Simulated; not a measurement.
# Phonons of Pd-Ir-Pd stack of (100) layers

The plan: relax Pd-Ir-Pd stack of (100) layers, check its phonons, and, if the lattice is stable, compute its Eliashberg function and ρ(T).

Main program and level: unnamed code; DFT PBE, scalar-relativistic, plane waves, PAW; PAW set soft_1.

## 1. Set-up

The cell holds 3 atoms: 2 Pd and 1 Ir. Cell: a = 2.715 Å, b = 2.715 Å, c = 14.840 Å, α = 90.0°, β = 90.0°, γ = 90.0°. Vacuum lies along c.

Structure file:

```cif
data_structure
_symmetry_space_group_name_H-M 'P 1'
_symmetry_Int_Tables_number 1
_cell_length_a 2.7153
_cell_length_b 2.7153
_cell_length_c 14.8400
_cell_angle_alpha 90.000
_cell_angle_beta 90.000
_cell_angle_gamma 90.000
_cell_volume 109.41
loop_
_atom_site_label
_atom_site_type_symbol
_atom_site_fract_x
_atom_site_fract_y
_atom_site_fract_z
_atom_site_occupancy
Pd1 Pd 0.00000 0.00000 0.37062 1
Ir2 Ir 0.50000 0.50000 0.50000 1
Pd3 Pd 0.00000 0.00000 0.62938 1
```

## 2. Quick single point

A single point on a coarse mesh shows the starting pressure, whether the crystal is a metal and what a step costs.

File input.yaml:

```yaml
crystal:
  lattice:
    - [2.71529, 0.0, 0.0]
    - [0.0, 2.71529, 0.0]
    - [0.0, 0.0, 14.84]
  atoms:
    - { symbol: Pd, position: [0.0, 0.0, 0.37061995] }
    - { symbol: Ir, position: [0.5, 0.5, 0.5] }
    - { symbol: Pd, position: [0.0, 0.0, 0.62938005] }
  periodic: [true, true, false]
kpoints:
  mp_grid: { grid: [6, 6, 1] }
hamiltonian:
  xc: pbe
  pseudopotentials: { kind: paw, paw: { folder: soft_1 } }
scf:
  occupations: { method: gaussian, width: 0.1 }
output:
  forces: true
  stress: true
  eigenvalues: true
```

The run is started by

```sh
dft run input.yaml --threads 8 --pin off --max-ram 20480MiB --backend cpu --events-out ev --progress --plain --runs-dir out
```

Numbers of over 12 decimals in the logs are rounded to 6 here.

Log:

```text
[the first part of the log is left out]
E sigma→0 (E₀):  -25880.749323 eV
Entropy (-TS):   -0.041627 eV (-13.876 meV/atom)
Fermi energy:    -4.885832 eV
--- Per-component energies (eV) ---
  E_band       = -1759.975237
  E_kinetic    = 1436.451946
  E_local      = -211585.006751  (includes V_loc(G=0)·N_el)
  E_nonlocal   = 932.352516
  E_hartree    = 104597.758797
  E_xc         = -505.119264
  E_vxc        = -603.982334  (∫ρ·V_xc dr)
  E_paw        = -16887.738927  (= ΣΔE_a)
  E_vpaw       = -1135.295706  (= ΣTr[D̂ρ^β])
  E_aug_tail   = 0.000809  (compensation charges beyond the density's cutoff)
  E_ewald      = 96130.572364
  E_smearing   = -0.041627  (= −TS)
  E_closure    = -0.000000  (closes the sum)
  Σ components = -25880.770137   (vs F -25880.770137, Δ=0.00e0)
--- Forces (eV/Å), atoms counted from 1 ---
  atom   1  Pd     0.00000000     0.00000000    -0.00085043
  atom   2  Ir     0.00000000     0.00000000     0.00000000
  atom   3  Pd     0.00000000     0.00000000     0.00085043
  max |Σ_I F_I| component: 6.31e-30 eV/Å
--- 2D stress c σ (N/m, compression-positive) ---
        1.438250       0.000000       0.000000
        0.000000       1.438250       0.000000
        0.000000       0.000000       0.000000
  P = ½ c Tr σ = 1.4382 N/m
--- Band table (eV; the first three rows and the last of 10) ---
  k-point 0: bands = ["-97.2043", "-89.1725", "-89.1723", "-54.8772", "-54.8270", "-54.8193", "-54.8193", "-54.8134", "-54.8134", "-54.0367", "-53.7670", "-53.7670", "-13.2251", "-10.7103", "-10.6342", "-9.9972", "-9.3213", "-8.4750", "-7.5451", "-7.5451", "-7.1210", "-6.5103", "-6.4926", "-6.4926", "-5.8976", "-5.6992", "-4.7782", "-4.5071", "-4.5071", "-4.1865", "-2.9443", "-0.1021"]
  k-point 1: bands = ["-97.1989", "-89.1669", "-89.1669", "-54.8964", "-54.8821", "-54.8476", "-54.8284", "-54.8126", "-54.8081", "-54.0309", "-53.8653", "-53.7598", "-12.5592", "-10.3831", "-10.0103", "-9.7900", "-8.8078", "-8.1521", "-8.0510", "-7.4536", "-7.1386", "-7.0862", "-6.7572", "-6.3434", "-6.1368", "-6.0991", "-5.3879", "-4.5357", "-4.4067", "-3.7189", "-1.2444", "0.4631"]
  k-point 2: bands = ["-97.1879", "-89.1559", "-89.1559", "-55.0276", "-55.0054", "-54.8383", "-54.8179", "-54.7992", "-54.7976", "-54.0521", "-54.0232", "-53.7456", "-11.4702", "-10.2149", "-9.5915", "-8.8038", "-8.3521", "-7.9787", "-7.7560", "-7.4948", "-7.3471", "-7.1065", "-6.6788", "-6.6662", "-6.3715", "-5.2559", "-4.8888", "-4.8758", "-4.4800", "-1.8764", "0.7224", "1.8084"]
  k-point 9: bands = ["-97.1610", "-89.1287", "-89.1286", "-55.0551", "-55.0551", "-55.0391", "-55.0391", "-54.7778", "-54.7755", "-54.1251", "-54.1251", "-54.0108", "-11.0443", "-10.4351", "-10.3287", "-10.3287", "-9.4811", "-8.3098", "-8.3098", "-6.3830", "-5.5638", "-5.5638", "-5.3862", "-4.6970", "-4.6875", "-4.6861", "-2.7184", "-0.5695", "-0.5695", "3.4819", "3.4819", "4.7550"]
```

Run time: 1.1 s. Hardware: 8 threads of Arm Neoverse V2, shared host; peak memory 0.66 GiB; 7.1 s of CPU time.

This step gave:

| Quantity | Value |
| --- | --- |
| metallic on mesh | yes |
| gap on the k-mesh | 0 eV |

## 3. Relaxation

Lattice constant and positions set the bands and the force constants, so the cell is relaxed first.

Edit input.yaml of step 2 so:

```diff
@@ -11,3 +11,3 @@
 kpoints:
-  mp_grid: { grid: [6, 6, 1] }
+  mp_grid: { grid: [10, 10, 1] }
 hamiltonian:
@@ -21 +21,6 @@
   eigenvalues: true
+relax:
+  adjacent_minimum: "off"
+  f_tol: 0.005
+  max_steps: 80
+  cell: { stress_2d_tol: 0.02 }
```

Log:

```text
Warning: crystal.periodic: the lattice vector that does not repeat stood 0.000° off the slab's normal, 14.840 Å along it as the deck builds it. The run solves the slab on a vector along the normal, 31.480 Å long, with every atom where it was (on the deck's vector they left 11.00 Å outside them, and the widest stretch free of ions among them is 1.92 Å). A fractional position that the run reports is one of the run's ce [...]
crystal.periodic: the lattice vector that does not repeat stood 0.000° off the slab's normal, 14.840 Å along it as the deck builds it. The run solves the slab on a vector along the normal, 31.480 Å long, with every atom where it was (on the deck's vector they left 11.00 Å outside them, and the widest stretch free of ions among them is 1.92 Å). A fractional position that the run reports is one of the run's cell, which [...]
[...]
Crystal: 3 atoms, lattice volume = 232.096 Å³
Basis set: ecut = 420 eV, 4597 PW (Γ), exchange–correlation on 40×40×432 points (8 copies of the dense FFT grid, shifted against one another)
Bands: 32, of which v1, the nominal top of the filled ones, is band 27 counted from 1 (26 counted from 0)
Symmetry: 16 space group operations
[...]
k-points: 21 of 100
[...]
SCF iter   1: F=—  HF=-25887.708355 eV  |F-HF|=—  |Δ(HF+E_count)|=         —  Δρ=1.09e-1  dr2=6.21e1  ethr=3.10e-3  ⟨swp⟩=15.0  Hψ=5207  notcnv=0
[...]
SCF iter  13: F=-25880.866774 eV  HF=-25880.866774 eV  |F-HF|=2.03e-9  |Δ(HF+E_count)|=   2.20e-9  Δρ=1.86e-7  dr2=1.08e-10  ethr=1.31e-12  ⟨swp⟩=3.0  Hψ=2507  notcnv=0
SCF 1 converged in 13 iterations: F = -25880.866774 eV  dr2 = 1.08e-10
[...]
relax step   1: F+E_penalty+E_count = -25880.86677448 eV  Δ(F+E_penalty+E_count) = +0.000e0 eV  max|allowed force component| = 6.685e-2 eV/Å  Δτ_max = 0.0000 Å  P = +0.584 N/m  Ω = 232.096 Å³  fix = [c, alpha, beta]  reactions: c +0.000 N/m  (13 SCF iters, dr2 threshold 1.00e-7 eV, accepted)
Crystal: 3 atoms, lattice volume = 232.971 Å³
Basis set: ecut = 420 eV, 4645 PW (Γ), exchange–correlation on 40×40×432 points (8 copies of the dense FFT grid, shifted against one another)
[...]
iter 1 solved again at ethr=8.76e-6 eV; its pass at ethr=3.10e-3 eV (dr2=4.64e-3 eV) is discarded
[...]
SCF iter   7: F=-25880.866774 eV  HF=-25880.866774 eV  |F-HF|=3.50e-8  |Δ(HF+E_count)|=   9.17e-8  Δρ=5.45e-6  dr2=1.39e-7  ethr=5.66e-10  ⟨swp⟩=13.0  Hψ=4038  notcnv=0
SCF 2 converged in 7 iterations: F = -25880.866774 eV  dr2 = 1.39e-7
relax step   2: F+E_penalty+E_count = -25880.86677352 eV  Δ(F+E_penalty+E_count) = +9.670e-7 eV  max|allowed force component| = 6.549e-2 eV/Å  Δτ_max = 0.0118 Å  P = -0.491 N/m  Ω = 232.971 Å³  energy of the carried Pulay correction = -7.737e-5 eV  fix = [c, alpha, beta]  reactions: c +0.000 N/m  (7 SCF iters, dr2 threshold 3.00e-7 eV, accepted)
Crystal: 3 atoms, lattice volume = 232.607 Å³
Basis set: ecut = 420 eV, 4629 PW (Γ), exchange–correlation on 40×40×432 points (8 copies of the dense FFT grid, shifted against one another)
[...]
SCF iter   6: F=-25880.867396 eV  HF=-25880.867396 eV  |F-HF|=2.66e-8  |Δ(HF+E_count)|=   1.61e-7  Δρ=6.70e-6  dr2=1.91e-7  ethr=5.66e-10  ⟨swp⟩=10.3  Hψ=4712  notcnv=0
SCF 3 converged in 6 iterations: F = -25880.867396 eV  dr2 = 1.91e-7
relax step   3: F+E_penalty+E_count = -25880.86739598 eV  Δ(F+E_penalty+E_count) = -6.225e-4 eV  max|allowed force component| = 1.359e-3 eV/Å  Δτ_max = 0.0062 Å  P = +0.004 N/m  Ω = 232.607 Å³  energy of the carried Pulay correction = -4.520e-5 eV  fix = [c, alpha, beta]  reactions: c +0.000 N/m  (6 SCF iters, dr2 threshold 3.00e-7 eV, accepted)
[...]
SCF iter   1: F=—  HF=-25880.867216 eV  |F-HF|=—  |Δ(HF+E_count)|=         —  Δρ=2.00e-5  dr2=1.80e-7  ethr=1.07e-6  ⟨swp⟩=5.5  Hψ=7924  notcnv=0
eigensolver tolerance schedule: the retry pair's looser diagonalisation over-reported the residual by 3155.87 of it (diagonalisation noise at an unbounded share of the residual, at the tolerance the schedule requests for it); recorded, not acted on — ethr = c·dr2/N_el stays at c = 1.0e-1
[...]
SCF iter   2: F=—  HF=-25880.867445 eV  |F-HF|=—  |Δ(HF+E_count)|=   2.29e-4  Δρ=5.92e-6  dr2=4.48e-8  ethr=3.39e-10  ⟨swp⟩=6.1  Hψ=2672  notcnv=0
[...]
SCF iter   8: F=-25880.867445 eV  HF=-25880.867445 eV  |F-HF|=7.28e-11  |Δ(HF+E_count)|=  9.53e-10  Δρ=2.00e-8  dr2=2.12e-12  ethr=1.00e-12  ⟨swp⟩=13.6  Hψ=5184  notcnv=0
SCF 4 converged in 8 iterations: F = -25880.867445 eV  dr2 = 2.12e-12
relax step   4: F+E_penalty+E_count = -25880.86744530 eV  Δ(F+E_penalty+E_count) = -4.932e-5 eV  max|allowed force component| = 1.553e-3 eV/Å  Δτ_max = 0.0000 Å  P = +0.002 N/m  Ω = 232.607 Å³  fix = [c, alpha, beta]  reactions: c +0.000 N/m  stress off target by 2.05e-3 N/m on what of the cell is left free  SCF on the basis re-selected at this cell (its energy is not comparable with the rows above)  (8 SCF iters)
basis re-selected at this cell: Δ(F+E_penalty+E_count) = -4.932e-5 eV, ΔP = -0.002 N/m vs the last step (what re-selecting the basis moved, of the pressure what is left beyond the Pulay correction that the steps carried, after the strain that the cell walked since its last selection, with what the two solves' SCF thresholds leave and, on support functions, any second-order correction that the steps lacked; it is no m [...]
SCF converged after 8 iterations
Free energy (F): -25880.867445 eV
[...]
Internal energy: -25880.831345 eV  (E = F + TS)
E sigma→0 (E₀):  -25880.849395 eV
Entropy (-TS):   -0.036100 eV (-12.033 meV/atom)
Fermi energy:    -5.039714 eV
[...]
--- Forces (eV/Å), atoms counted from 1 ---
  atom   1  Pd    -0.00000000     0.00000000     0.00155300
  atom   2  Ir     0.00000000     0.00000000     0.00000000
  atom   3  Pd    -0.00000000     0.00000000    -0.00155300
  max |Σ_I F_I| component: 6.07e-25 eV/Å
--- 2D stress c σ (N/m, compression-positive) ---
        0.002046      -0.000000       0.000000
       -0.000000       0.002046       0.000000
        0.000000       0.000000       0.000000
  P = ½ c Tr σ = 0.0020 N/m
--- Band table (eV; the first three rows and the last of 21) ---
  k-point 0: bands = [... 23 lower, -6.5725, -5.9972, -5.7830, -4.8466, -4.6598, -4.6598, -4.4123, -3.0270, ... 1 higher]
  k-point 1: bands = [... 23 lower, -6.5768, -6.0808, -5.9586, -5.2178, -4.6039, -4.5579, -4.3897, -2.1999, ... 1 higher]
  k-point 2: bands = [... 23 lower, -6.3790, -6.3154, -6.2857, -5.4979, -4.8369, -4.5557, -3.4617, -0.9023, ... 1 higher]
  k-point 20: bands = [... 23 lower, -4.8753, -4.7833, -4.7819, -3.0130, -0.7170, -0.7170, 3.3587, 3.3587, ... 1 higher]
--- Relaxed structure (3 steps of the walk, 3 accepted, 1 SCFs on fresh bases) ---
  F+E_penalty+E_count = -25880.86744530 eV   max|allowed force component| = 1.553e-3 eV/Å   (the final SCF, on the basis selected at the relaxed cell)
  cell:  # Å, volume = 232.6067 Å³
    - [2.718277, 0, 0.0]
    - [0, 2.718277, 0.0]
    - [0.0, 0.0, 31.479999768]
  atoms:
    - { symbol: Pd, position: [0, 0.0, 0.174533] }
    - { symbol: Ir, position: [0.500000, 0.500000, 0.235705] }
    - { symbol: Pd, position: [0, 0.0, 0.296877] }
```

The job ended after 6.6 s (8 threads; peak memory 0.78 GiB).

The steps of the relaxation:

```csv
step,energy less that of the first step (eV),largest force component (eV/Å),volume (Å³)
1,0.0000,0.0669,232.10
2,0.0000,0.0655,232.97
3,-0.0006,0.0014,232.61
4*,-0.0007,0.0016,232.61
```

Relaxation steps marked * repeat the geometry before them on a plane-wave basis chosen anew for their cell, so energy and pressure can jump there.

Forces are held to the 16 operations that the run works with; a distortion that breaks them can't arise in this run.

```csv
cell as run,before,after,change
a (Å),2.715,2.718,+0.1 %
b (Å),2.715,2.718,+0.1 %
```

Final coordinates:

```xyz
3
Lattice="2.7183 0.0000 0.0000 0.0000 2.7183 0.0000 0.0000 0.0000 31.4800" Properties=species:S:1:pos:R:3
Pd    0.0000    0.0000    5.4943
Ir    1.3591    1.3591    7.4200
Pd    0.0000    0.0000    9.3457
```

The relaxation ends with a largest force component of 0.0016 eV/Å.

## 4. Relaxing tightly for phonons

Residual forces and stress shift phonon frequencies, so the cell is relaxed again, with tight thresholds and the mesh and smearing of this input.

input.yaml, the sections that differ from step 3:

```yaml
crystal:
  lattice:
    - [2.7182770673, 0.0, 0.0]
    - [0.0, 2.7182770673, 0.0]
    - [0.0, 0.0, 31.479999768]
  atoms:
    - { symbol: Pd, position: [0.0, 0.0, 0.174533217] }
    - { symbol: Ir, position: [0.5, 0.5, 0.2357052114] }
    - { symbol: Pd, position: [0.0, 0.0, 0.2968772058] }
  periodic: [true, true, false]
kpoints:
  mp_grid: { grid: [12, 12, 1] }
scf:
  occupations: { method: methfessel_paxton, width: 0.2 }
relax:
  adjacent_minimum: "off"
  f_tol: 0.001
  max_steps: 60
  cell: { stress_2d_tol: 0.002 }
# hamiltonian, output: as in step 3
```

Log:

```text
[the first part of the log is left out]
  E_vxc        = -603.645837  (∫ρ·V_xc dr)
  E_paw        = -16887.767916  (= ΣΔE_a)
  E_vpaw       = -1135.360777  (= ΣTr[D̂ρ^β])
  E_aug_tail   = 0.000810  (compensation charges beyond the density's cutoff)
  E_ewald      = 95474.621644
  E_smearing   = -0.027168  (= −TS)
  E_closure    = -0.000000  (closes the sum)
  Σ components = -25880.816119   (vs F -25880.816119, Δ=0.00e0)
[...]
--- 2D stress c σ (N/m, compression-positive) ---
        0.000027       0.000000       0.000000
        0.000000       0.000027       0.000000
        0.000000       0.000000       0.000000
  P = ½ c Tr σ = 0.0000 N/m
--- Band table (eV; the first three rows and the last of 28) ---
[...]
--- Relaxed structure (5 steps of the walk, 4 accepted, 2 SCFs on fresh bases) ---
[...]
cell:  # Å, volume = 233.6573 Å³
    - [2.724409, 0.0, 0.0]
    - [0.0, 2.724409, 0.0]
    - [0.0, 0.0, 31.479999768]
  atoms:
    - { symbol: Pd, position: [0, 0, 0.174759] }
    - { symbol: Ir, position: [0.5, 0.5, 0.2357052114] }
    - { symbol: Pd, position: [0, 0, 0.296652] }
```

It took 15 s on 8 threads; peak memory 0.82 GiB.

Relaxation path:

| step | energy less that of the first step (eV) | largest force component (eV/Å) | volume (Å³) |
| --- | --- | --- | --- |
| 1 | 0.0000 | 0.0062 | 232.61 |
| 2 | -0.0003 | 0.0137 | 233.50 |
| 3 | -0.0002 | 0.0236 | 233.74 |
| 4 | -0.0003 | 0.0000 | 233.66 |
| 5 | -0.0004 | 0.0001 | 233.66 |
| 6 | -0.0004 | 0.0000 | 233.66 |
| 7 | -0.0004 | 0.0000 | 233.66 |

The log counts 2 steps on a newly chosen plane-wave basis, not all of them marked here; energy and pressure can jump at such steps. Relaxation step 3 was tried and not accepted.

```csv
cell as run,before,after,change
a (Å),2.718,2.724,+0.2 %
b (Å),2.718,2.724,+0.2 %
```

The relaxed structure:

```xyz
3
Lattice="2.7244 0.0000 0.0000 0.0000 2.7244 0.0000 0.0000 0.0000 31.4800" Properties=species:S:1:pos:R:3
Pd    0.0000    0.0000    5.5014
Ir    1.3622    1.3622    7.4200
Pd    0.0000    0.0000    9.3386
```

(Part 1 of 3 ends here.)

[Logs are printed without paths, hosts, clocks, repeated set-up lines and the standing remarks that a program may print on its own settings, such as how far it seeks lower states.]

[Hosts, paths, dates, database ids (printed as entryN), source tags and the programs' standing remarks are cut or masked in the printed files.]
